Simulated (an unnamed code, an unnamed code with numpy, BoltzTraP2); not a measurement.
# Band extrema and thermoelectric coefficients of RbCuBr2 (invented, CuAu-ordered zincblende type), part 3 of 3

Wanted: the gap, valleys, effective masses and constant-relaxation-time transport of RbCuBr2 (invented, CuAu-ordered zincblende type).

unnamed code; DFT PBEsol, scalar-relativistic, plane waves, PAW.

So far, gap on the ground-state mesh (eV): step 2 (a first look on a coarse mesh) 1.06; step 3 (rough relaxation) 1.13; step 4 (relaxing the structure) 1.11; step 6 (bands over the whole zone) 1.11.

### 10. Boltzmann transport at constant relaxation time

The bands are interpolated by star functions and summed on a fine mesh. With rigid bands and one relaxation time τ, the Seebeck coefficient is free of τ and the conductivities scale with it.

This step: DFT PBEsol, scalar-relativistic, plane waves, PAW (unnamed code with numpy post-processing).

This step gave:

```yaml
hole_density_of_states_mass_at_300_k: 9.16 m_e, all valleys
electron_density_of_states_mass_at_300_k: 0.33 m_e, all valleys; rough where light
gap_used: 1.081 eV
```

Rigid bands, constant relaxation time; rows that the mesh does not resolve are left out; y agrees with x. Transport, by row, the first 40 of 48 rows:

| T (K) | doping (cm^-3, + holes) | mu - E_VBM (eV) | S x (uV/K) | S z (uV/K) | sigma/tau x (1/(Ω m s)) | sigma/tau z (1/(Ω m s)) | kappa_e/tau x (W/(m K s)) | kappa_e/tau z (W/(m K s)) | S² sigma/tau x (W/(m K² s)) | S² sigma/tau z (W/(m K² s)) | R_H, B along z (cm³/C) | Lorenz number (1e-8 V²/K²) | conductivity mass (m_e) | minority/majority carriers | mean S with tau ~ 1/DOS (uV/K) |
| --- | --- | --- | --- | --- | --- | --- | --- | --- | --- | --- | --- | --- | --- | --- | --- |
| 300 | -1.00e21 | 1.915 | -12.8 | -15.2 | 5.18e19 | 4.76e19 | 3.77e14 | 3.50e14 | 8.42e9 | 1.10e10 | -0.00589 | 2.44 | 0.559 | 4.80e-33 | -4.4 |
| 300 | -3.00e20 | 1.514 | -24.7 | -23 | 1.99e19 | 1.83e19 | 1.44e14 | 1.32e14 | 1.21e10 | 9.66e9 | -0.0205 | 2.41 | 0.436 | 8.70e-26 | -9 |
| 300 | -1.00e20 | 1.303 | -46.6 | -47.8 | 7.63e18 | 7.11e18 | 5.36e13 | 4.97e13 | 1.66e10 | 1.63e10 | -0.0623 | 2.34 | 0.378 | 9.10e-22 | -24.8 |
| 300 | -3.00e19 | 1.179 | -95.9 | -99.1 | 2.49e18 | 2.24e18 | 1.60e13 | 1.45e13 | 2.29e10 | 2.20e10 | -0.208 | 2.14 | 0.351 | 3.60e-19 | -63.9 |
| 300 | -1.00e19 | 1.118 | -165.8 | -169.3 | 8.58e17 | 7.52e17 | 5.08e12 | 4.55e12 | 2.36e10 | 2.15e10 | -0.625 | 1.99 | 0.343 | 1.10e-17 | -126.3 |
| 300 | -3.00e18 | 1.075 | -258.7 | -262.1 | 2.61e17 | 2.26e17 | 1.47e12 | 1.31e12 | 1.74e10 | 1.56e10 | -2.08 | 1.9 | 0.339 | 2.10e-16 | -213.7 |
| 300 | -1.00e18 | 1.042 | -350 | -353.5 | 8.72e16 | 7.56e16 | 4.85e11 | 4.30e11 | 1.07e10 | 9.44e9 | -6.25 | 1.87 | 0.338 | 2.10e-15 | -303 |
| 300 | -1.00e17 | 0.9812 | -546.8 | -550.4 | 8.74e15 | 7.56e15 | 4.82e10 | 4.27e10 | 2.61e9 | 2.29e9 | -62.5 | 1.85 | 0.337 | 2.30e-13 | -498.8 |
| 300 | 1.00e17 | 0.2287 | 948.5 | 890.2 | 8.66e14 | 1.56e14 | 4.04e9 | 3.11e8 | 7.79e8 | 1.24e8 | 47.5 | 1.48 | 4.48 | 2.30e-13 | 885.5 |
| 300 | 1.00e18 | 0.1692 | 750.1 | 691.8 | 8.66e15 | 1.56e15 | 4.04e10 | 3.11e9 | 4.87e9 | 7.47e8 | 4.75 | 1.48 | 4.48 | 2.30e-15 | 687.1 |
| 300 | 3.00e18 | 0.1408 | 655.5 | 597.1 | 2.60e16 | 4.68e15 | 1.21e11 | 9.31e9 | 1.12e10 | 1.67e9 | 1.58 | 1.48 | 4.48 | 2.60e-16 | 592.5 |
| 300 | 1.00e19 | 0.1096 | 551.9 | 493.4 | 8.64e16 | 1.56e16 | 4.03e11 | 3.10e10 | 2.63e10 | 3.78e9 | 0.474 | 1.48 | 4.49 | 2.30e-17 | 489 |
| 300 | 3.00e19 | 0.081 | 457.6 | 398.8 | 2.58e17 | 4.62e16 | 1.21e12 | 9.26e10 | 5.41e10 | 7.35e9 | 0.157 | 1.49 | 4.51 | 2.50e-18 | 395.1 |
| 300 | 1.00e20 | 0.049 | 355.1 | 295.3 | 8.50e17 | 1.49e17 | 4.01e12 | 3.04e11 | 1.07e11 | 1.30e10 | 0.0462 | 1.5 | 4.57 | 2.20e-19 | 293.8 |
| 300 | 3.00e20 | 0.0185 | 263.8 | 201.2 | 2.46e18 | 4.10e17 | 1.19e13 | 8.80e11 | 1.71e11 | 1.66e10 | 0.0146 | 1.55 | 4.76 | 2.30e-20 | 206 |
| 300 | 1.00e21 | -0.0199 | 170.3 | 98.4 | 7.38e18 | 1.02e18 | 3.91e13 | 2.67e12 | 2.14e11 | 9.93e9 | 0.00358 | 1.71 | 5.36 | 1.50e-21 | 125.2 |
| 600 | -1.00e21 | 1.91 | -25.3 | -29.2 | 5.15e19 | 4.76e19 | 7.42e14 | 6.92e14 | 3.29e10 | 4.07e10 | -0.00589 | 2.41 | 0.562 | 1.80e-16 | -7.4 |
| 600 | -3.00e20 | 1.507 | -48.9 | -46.6 | 1.97e19 | 1.81e19 | 2.76e14 | 2.52e14 | 4.71e10 | 3.91e10 | -0.0206 | 2.34 | 0.442 | 1.50e-12 | -19.5 |
| 600 | -1.00e20 | 1.292 | -90.1 | -90.9 | 7.47e18 | 6.95e18 | 9.72e13 | 8.89e13 | 6.06e10 | 5.74e10 | -0.0623 | 2.16 | 0.386 | 2.90e-10 | -53.1 |
| 600 | -3.00e19 | 1.157 | -163.4 | -166.5 | 2.40e18 | 2.19e18 | 2.83e13 | 2.57e13 | 6.41e10 | 6.06e10 | -0.208 | 1.97 | 0.363 | 1.30e-8 | -119.4 |
| 600 | -1.00e19 | 1.076 | -247.3 | -251.1 | 8.19e17 | 7.37e17 | 9.21e12 | 8.34e12 | 5.01e10 | 4.65e10 | -0.625 | 1.88 | 0.356 | 1.90e-7 | -199.6 |
| 600 | -3.00e18 | 1.005 | -346.9 | -350.9 | 2.48e17 | 2.22e17 | 2.73e12 | 2.47e12 | 2.98e10 | 2.73e10 | -2.08 | 1.84 | 0.353 | 2.40e-6 | -297.4 |
| 600 | -1.00e18 | 0.9459 | -440.3 | -444.4 | 8.29e16 | 7.40e16 | 9.06e11 | 8.19e11 | 1.61e10 | 1.46e10 | -6.25 | 1.83 | 0.353 | 2.30e-5 | -390.3 |
| 600 | -1.00e17 | 0.8258 | -637.6 | -642 | 8.32e15 | 7.42e15 | 9.52e10 | 8.24e10 | 3.38e9 | 3.06e9 | -62.4 | 1.89 | 0.352 | 0.0023 | -587.7 |
| 600 | 1.00e17 | 0.5128 | 979.4 | 518.4 | 6.86e14 | 8.43e13 | 6.19e10 | 3.79e10 | 6.58e8 | 22600000 | 3.01 | 18.5 | 5.82 | 0.0024 | -741 |
| 600 | 1.00e18 | 0.3938 | 843.3 | 754 | 6.65e15 | 6.68e14 | 6.96e10 | 7.65e9 | 4.73e9 | 3.80e8 | 2.59 | 1.75 | 6.06 | 2.40e-5 | 725.7 |
| 600 | 3.00e18 | 0.337 | 749.3 | 664.3 | 1.99e16 | 2.00e15 | 1.94e11 | 1.04e10 | 1.12e10 | 8.82e8 | 0.87 | 1.58 | 6.06 | 2.60e-6 | 716.2 |
| 600 | 1.00e19 | 0.2747 | 645.6 | 561.1 | 6.64e16 | 6.65e15 | 6.39e11 | 2.97e10 | 2.77e10 | 2.09e9 | 0.261 | 1.56 | 6.06 | 2.40e-7 | 622.7 |
| 600 | 3.00e19 | 0.2177 | 551.1 | 466.5 | 1.99e17 | 1.99e16 | 1.92e12 | 8.79e10 | 6.04e10 | 4.32e9 | 0.0865 | 1.56 | 6.07 | 2.60e-8 | 529.3 |
| 600 | 1.00e20 | 0.1549 | 447.8 | 362.8 | 6.61e17 | 6.52e16 | 6.38e12 | 2.92e11 | 1.33e11 | 8.58e9 | 0.0255 | 1.57 | 6.09 | 2.30e-9 | 426.9 |
| 600 | 3.00e20 | 0.0963 | 354.3 | 268.4 | 1.96e18 | 1.87e17 | 1.91e13 | 8.76e11 | 2.47e11 | 1.35e10 | 0.00808 | 1.58 | 6.16 | 2.50e-10 | 335.8 |
| 600 | 1.00e21 | 0.0279 | 254.6 | 165.9 | 6.36e18 | 5.36e17 | 6.34e13 | 2.91e12 | 4.12e11 | 1.48e10 | 0.00202 | 1.63 | 6.38 | 2.00e-11 | 243.5 |
| 900 | -1.00e21 | 1.903 | -37.7 | -41.8 | 5.10e19 | 4.74e19 | 1.08e15 | 9.97e14 | 7.26e10 | 8.29e10 | -0.0059 | 2.35 | 0.566 | 7.60e-11 | -10.2 |
| 900 | -3.00e20 | 1.495 | -72.5 | -70.5 | 1.93e19 | 1.77e19 | 3.90e14 | 3.59e14 | 1.02e11 | 8.79e10 | -0.0206 | 2.25 | 0.45 | 4.90e-8 | -32.2 |
| 900 | -1.00e20 | 1.272 | -127.2 | -127.1 | 7.25e18 | 6.72e18 | 1.34e14 | 1.22e14 | 1.17e11 | 1.08e11 | -0.0625 | 2.04 | 0.398 | 2.60e-6 | -80.4 |
| 900 | -3.00e19 | 1.119 | -211.2 | -213.1 | 2.30e18 | 2.11e18 | 3.95e13 | 3.57e13 | 1.03e11 | 9.59e10 | -0.209 | 1.9 | 0.378 | 6.20e-5 | -160.4 |
| 900 | -1.00e19 | 1.015 | -299.3 | -301.9 | 7.82e17 | 7.13e17 | 1.31e13 | 1.17e13 | 7.01e10 | 6.50e10 | -0.626 | 1.85 | 0.371 | 7.10e-4 | -246.7 |
| 900 | -3.00e18 | 0.9155 | -399 | -402.8 | 2.38e17 | 2.16e17 | 4.29e12 | 3.55e12 | 3.79e10 | 3.51e10 | -2.07 | 1.94 | 0.369 | 0.0085 | -346.6 |
| 900 | -1.00e18 | 0.8333 | -479.9 | -490.8 | 8.52e16 | 7.70e16 | 2.45e12 | 1.31e12 | 1.96e10 | 1.85e10 | -5.77 | 2.79 | - | 0.069 | -434.9 |
| 900 | -1.00e17 | 0.743 | -503.6 | -584.5 | 2.82e16 | 2.44e16 | 3.69e12 | 6.00e11 | 7.15e9 | 8.32e9 | -16.6 | 11 | - | 0.7 | -534.4 |

Mean of the diagonal. Seebeck coefficient against p-type doping:

| p-type doping (cm^-3) | 300 K (μV/K) | 600 K (μV/K) | 900 K (μV/K) |
| --- | --- | --- | --- |
| 1.0e17 | 929 | 826 | -507 |
| 1.0e18 | 731 | 814 | -115 |
| 3.0e18 | 636 | 721 | 350 |
| 1.0e19 | 532 | 618 | 586 |
| 3.0e19 | 438 | 523 | 554 |
| 1.0e20 | 335 | 420 | 459 |
| 3.0e20 | 243 | 326 | 365 |
| 1.0e21 | 146 | 225 | 262 |

The density of states has structure finer than the step of the table below, so its rows give means over 0.1 eV, whole bins alone (the curve runs from -1.5 to 2.58 eV). Peaks (eV: height): -1.10: 21.1, -0.94: 20.8, -0.74: 8.19, -0.56: 12.4, -0.12: 10.8.

The density of states by energy, zero at the valence-band maximum; means over each step:

| energy (eV) | density of states (states/eV/cell) |
| --- | --- |
| -1.2 | 0 |
| -1.1 | 12.8 |
| -1.0 | 15.3 |
| -0.9 | 13.9 |
| -0.8 | 5.82 |
| -0.7 | 6.41 |
| -0.6 | 9.18 |
| -0.5 | 7.31 |
| -0.4 | 6.09 |
| -0.3 | 5.83 |
| -0.2 | 6.27 |
| -0.1 | 9.05 |
| 0.0 | 2.06 |
| 0.1 | 0 |
| 0.2 | 0 |
| 0.3 | 0 |
| 0.4 | 0 |
| 0.5 | 0 |
| 0.6 | 0 |
| 0.7 | 0 |
| 0.8 | 0 |
| 0.9 | 0 |
| 1.0 | 0 |
| 1.1 | 0.0216 |
| 1.2 | 0.0640 |
| 1.3 | 0.0945 |
| 1.4 | 0.125 |
| 1.5 | 0.158 |
| 1.6 | 0.192 |
| 1.7 | 0.228 |
| 1.8 | 0.268 |
| 1.9 | 0.313 |
| 2.0 | 0.347 |
| 2.1 | 0.396 |
| 2.2 | 0.450 |
| 2.3 | 0.521 |
| 2.4 | 0.627 |
| 2.5 | 0.760 |

The hot, lightly doped rows show conduction by both carriers. Its onset is set by the gap, which a semilocal level does not get right.

Settings: bands on 14×14×8 points, 1162 star functions (5 a point), sums on 77×77×50; no shift of the gap.

The thermal density-of-states mass of electrons, 0.33 mₑ, agrees with 0.32 mₑ from the curvature and the valley count.

### 11. BoltzTraP2

BoltzTraP2 reads the same dense bands, as an independent check.

This step: DFT PBEsol, scalar-relativistic, plane waves, PAW; rigid bands, constant relaxation time (BoltzTraP2 26.3.1).

The run is started by

```bash
$ btp2 -vv -n 2 interpolate -m 5 -e -0.1 -E 0.1 boltztrap.boltztrap
$ btp2 -vv -n 2 integrate interpolation.bt2 250:800:250
```

Numbers of over 12 decimals in the logs are rounded to 6 here.

Log:

```text
[... loader messages cut ...]
INFO    │ successfully loaded a VASP calculation
INFO    │ Fermi energy: 0.167672
INFO    │ Number of independent second-order linear response tensors: 2
INFO    │ Nvalence (before BANDANA) = 42.0
INFO    │ BANDANA output
INFO    │ 15 0.050859 0.069169 True
INFO    │ 16 0.106479 0.112589 True
INFO    │ 17 0.107353 0.119687 True
INFO    │ 18 0.107353 0.143238 True
INFO    │ 19 0.124390 0.144340 True
INFO    │ 20 0.127029 0.147641 True
INFO    │ 21 0.187697 0.289486 True
INFO    │ 22 0.246605 0.315386 True
INFO    │ Nvalence (after BANDANA chops off low and high lying bands) = 12.0
INFO    │ there are 180 irreducible k points in the input
INFO    │ 900 irreducible k points have been requested
INFO    │ 16 unique rotations
INFO    │ 14400 total k points in the sphere
INFO    │ 1102 irreducible k points have been generated
INFO    │ the interpolation took 0.0849 s
INFO    │ about to save the results to <dir>
INFO    │ saving the results took 0.0407 s
INFO    │ successfully loaded a BT2 calculation
INFO    │ Fermi energy: 0.167672
INFO    │ sucessfully loaded interpolation.bt2
INFO    │ rebuilding the bands took 0.175 s
INFO    │ computing the DOS took 0.083 s
INFO    │ smoothing the DOS took 0.000466 s
INFO    │ Temperatures: [250. 500. 750.]
INFO    │ Fermi level from DFT: 0.167672
INFO    │ Refined Fermi level: 0.167977
INFO    │ Intrinsic chemical potential for each T: [0.16797654 0.16797654 0.16797654]
INFO    │ Chemical potentials: [0.07269657 0.07309192 0.07348727 0.07388263 0.07427798 0.07467333
INFO    │  ...
INFO    │ computing the FD moments took 0.109 s
INFO    │ trace output file: interpolation.trace
INFO    │ conductivity/seebeck output file: interpolation.condtens
INFO    │ Hall coefficient output file: interpolation.halltens
INFO    │ JSON output file: interpolation.btj
```

The job ended after 3 s (2 threads of Intel Xeon 6975P-C (Granite Rapids), shared host; peak memory 0.91 GiB).

Resolved: 1.6 or more steps of the interpolation mesh to the thermal or Fermi wavevector, and some 400 points in the thermal shell; interpolated between the rows of .condtens and .halltens to the stated doping; y agrees with x. Transport, by row:

| T (K) | doping (cm^-3, + holes) | mu - E_VBM (eV) | S x (uV/K) | S z (uV/K) | sigma/tau x (1/(Ω m s)) | sigma/tau z (1/(Ω m s)) | kappa_e/tau x (W/(m K s)) | kappa_e/tau z (W/(m K s)) | R_H xyz, B along z (cm³/C) | resolved by the mesh |
| --- | --- | --- | --- | --- | --- | --- | --- | --- | --- | --- |
| 250 | -1.00e21 | 1.916 | -13.8 | -16.2 | 5.29e19 | 5.33e19 | 3.09e14 | 2.60e14 | -0.00553 | no |
| 250 | -3.00e20 | 1.515 | -31.2 | -7.2 | 2.01e19 | 1.84e19 | 1.17e14 | 1.12e14 | -0.0206 | no |
| 250 | -1.00e20 | 1.305 | -33.6 | -48.5 | 7.69e18 | 7.12e18 | 4.61e13 | 4.24e13 | -0.0617 | no |
| 250 | -3.00e19 | 1.182 | -74.6 | -80.3 | 2.47e18 | 2.17e18 | 1.37e13 | 1.31e13 | -0.211 | no |
| 250 | -1.00e19 | 1.123 | -143.9 | -151.9 | 8.34e17 | 7.28e17 | 4.45e12 | 3.77e12 | -0.647 | no |
| 250 | -1.00e18 | 1.055 | -326 | -317.4 | 8.69e16 | 7.70e16 | 3.76e11 | 3.97e11 | -6.34 | no |
| 250 | 1.00e18 | 0.1344 | 724.3 | 673 | 9.54e15 | 1.93e15 | 3.63e10 | 3.58e9 | 5.16 | yes |
| 250 | 1.00e19 | 0.0846 | 526.3 | 474.7 | 9.52e16 | 1.92e16 | 3.65e11 | 3.58e10 | 0.514 | yes |
| 250 | 3.00e19 | 0.0607 | 432.1 | 380.3 | 2.84e17 | 5.71e16 | 1.09e12 | 1.06e11 | 0.171 | yes |
| 250 | 1.00e20 | 0.0339 | 330.3 | 277.4 | 9.30e17 | 1.83e17 | 3.61e12 | 3.46e11 | 0.0502 | yes |
| 250 | 3.00e20 | 0.0078 | 240.4 | 184.5 | 2.67e18 | 4.94e17 | 1.06e13 | 9.72e11 | 0.0159 | yes |
| 250 | 1.00e21 | -0.026 | 149.5 | 84 | 7.81e18 | 1.18e18 | 3.38e13 | 2.73e12 | 0.0039 | yes |
| 500 | -1.00e21 | 1.912 | -21.4 | -24.4 | 5.19e19 | 4.86e19 | 6.23e14 | 5.64e14 | -0.00581 | yes |
| 500 | -3.00e20 | 1.51 | -42.3 | -38 | 1.97e19 | 1.82e19 | 2.33e14 | 2.15e14 | -0.0206 | no |
| 500 | -1.00e20 | 1.298 | -76 | -79.2 | 7.58e18 | 7.10e18 | 8.38e13 | 7.66e13 | -0.0619 | no |
| 500 | -3.00e19 | 1.167 | -144.8 | -148 | 2.40e18 | 2.19e18 | 2.47e13 | 2.25e13 | -0.21 | no |
| 500 | -1.00e19 | 1.093 | -224.3 | -228.5 | 8.20e17 | 7.35e17 | 7.97e12 | 7.23e12 | -0.635 | no |
| 500 | -1.00e18 | 0.9812 | -415.3 | -418.4 | 8.30e16 | 7.40e16 | 7.74e11 | 7.16e11 | -6.36 | no |
| 500 | 1.00e18 | 0.3169 | 821.1 | 741.1 | 6.97e15 | 8.30e14 | 5.74e10 | 2.88e9 | 3.21 | yes |
| 500 | 1.00e19 | 0.2176 | 622.8 | 542.7 | 6.96e16 | 8.28e15 | 5.77e11 | 2.89e10 | 0.32 | yes |
| 500 | 3.00e19 | 0.1701 | 528.3 | 448.1 | 2.09e17 | 2.47e16 | 1.73e12 | 8.68e10 | 0.106 | yes |
| 500 | 1.00e20 | 0.1176 | 425.2 | 344.4 | 6.92e17 | 8.08e16 | 5.77e12 | 2.89e11 | 0.0313 | yes |
| 500 | 3.00e20 | 0.0685 | 332.3 | 250 | 2.04e18 | 2.29e17 | 1.73e13 | 8.62e11 | 0.00987 | yes |
| 500 | 1.00e21 | 0.0102 | 234.3 | 147.6 | 6.52e18 | 6.36e17 | 5.73e13 | 2.84e12 | 0.00242 | yes |
| 750 | -1.00e21 | 1.907 | -31.7 | -35.6 | 5.15e19 | 4.78e19 | 9.15e14 | 8.47e14 | -0.00586 | yes |
| 750 | -3.00e20 | 1.502 | -61.3 | -58.4 | 1.95e19 | 1.79e19 | 3.36e14 | 3.09e14 | -0.0206 | yes |
| 750 | -1.00e20 | 1.284 | -109.6 | -110.2 | 7.39e18 | 6.91e18 | 1.16e14 | 1.05e14 | -0.0622 | no |
| 750 | -3.00e19 | 1.141 | -190 | -192.6 | 2.34e18 | 2.15e18 | 3.41e13 | 3.10e13 | -0.209 | yes |
| 750 | -1.00e19 | 1.048 | -276 | -279.4 | 7.94e17 | 7.23e17 | 1.12e13 | 1.02e13 | -0.631 | yes |
| 750 | -1.00e18 | 0.8896 | -469.6 | -473.4 | 8.03e16 | 7.28e16 | 1.15e12 | 1.02e12 | -6.3 | yes |
| 750 | 1.00e18 | 0.5115 | 802.6 | 268 | 6.65e15 | 7.28e14 | 6.47e11 | 3.54e11 | -0.767 | yes |
| 750 | 1.00e19 | 0.3628 | 668.9 | 576.9 | 6.40e16 | 5.15e15 | 7.60e11 | 7.92e10 | 0.199 | yes |
| 750 | 3.00e19 | 0.2916 | 574.9 | 488.7 | 1.92e17 | 1.53e16 | 2.12e12 | 1.07e11 | 0.0668 | yes |
| 750 | 1.00e20 | 0.2132 | 471.5 | 385.8 | 6.38e17 | 5.04e16 | 7.01e12 | 3.09e11 | 0.0198 | yes |
| 750 | 3.00e20 | 0.1404 | 377.5 | 291.5 | 1.90e18 | 1.46e17 | 2.10e13 | 9.14e11 | 0.00631 | yes |
| 750 | 1.00e21 | 0.0564 | 276 | 189.1 | 6.24e18 | 4.33e17 | 6.96e13 | 3.04e12 | 0.00163 | yes |

### 12. Summary of results

```json
{
  "gap": "1.081 eV, indirect",
  "valence-band maximum": "Γ–M at 0.22",
  "conduction-band minimum": "Γ",
  "electron masses (mₑ)": "0.304, 0.304, 0.346",
  "hole masses (mₑ)": "1.7, 2.16, 4.39",
  "hole valleys": "4",
  "Seebeck coefficient at 300 K, n-type 1e19 cm⁻³ (x, y, z)": "-166, -166, -169 µV/K",
  "Seebeck coefficient at 300 K, p-type 1e19 cm⁻³ (x, y, z)": "552, 552, 493 µV/K"
}
```

RbCuBr2 (invented, CuAu-ordered zincblende type) has an indirect gap of 1.08 eV at this level, from Γ–M at 0.22 to Γ, with conductivity masses of 0.32 mₑ (from the curvature) for electrons and 2.3 mₑ for holes. The conduction valley is nearly isotropic. At 1e20 cm⁻³ and 300 K the power factor over τ is larger for holes, by a factor of 4.6; equal relaxation times are assumed, which favours heavy bands. At low doping and high temperature, carriers excited across this gap cut the Seebeck coefficient and raise the Lorenz number. Between 1e17 and 1e18 cm⁻³ the Seebeck coefficient of holes falls by 198 µV/K, the (k/e) ln 10 = 198 µV/K a decade of a non-degenerate gas. At 300 K and 1e18 cm⁻³ the holes give a Lorenz number of 1.48e-8 V²/K², against 1.86e-8 for one parabolic band: bands that are flat along one direction or narrow against kT pull it down (1.49e-8 in two dimensions). Holes this heavy tend to trap themselves as small polarons, for which band transport fails. Semilocal functionals usually give gaps that are too small, and light masses that are too light along with them. Spin–orbit coupling is left out, which can shift and split bands of the heavier elements. The structure was built on a prototype and is not known to exist; its stability against other structures was not tested.

[Launcher and loader lines and one remark on files are left out of these logs.]

[Logs are printed without paths, hosts, clocks, repeated set-up lines and the standing remarks that a program may print on its own settings, such as how far it seeks lower states.]

[Hosts, paths, dates, database ids (printed as entryN), source tags and the programs' standing remarks are cut or masked in the printed files.]
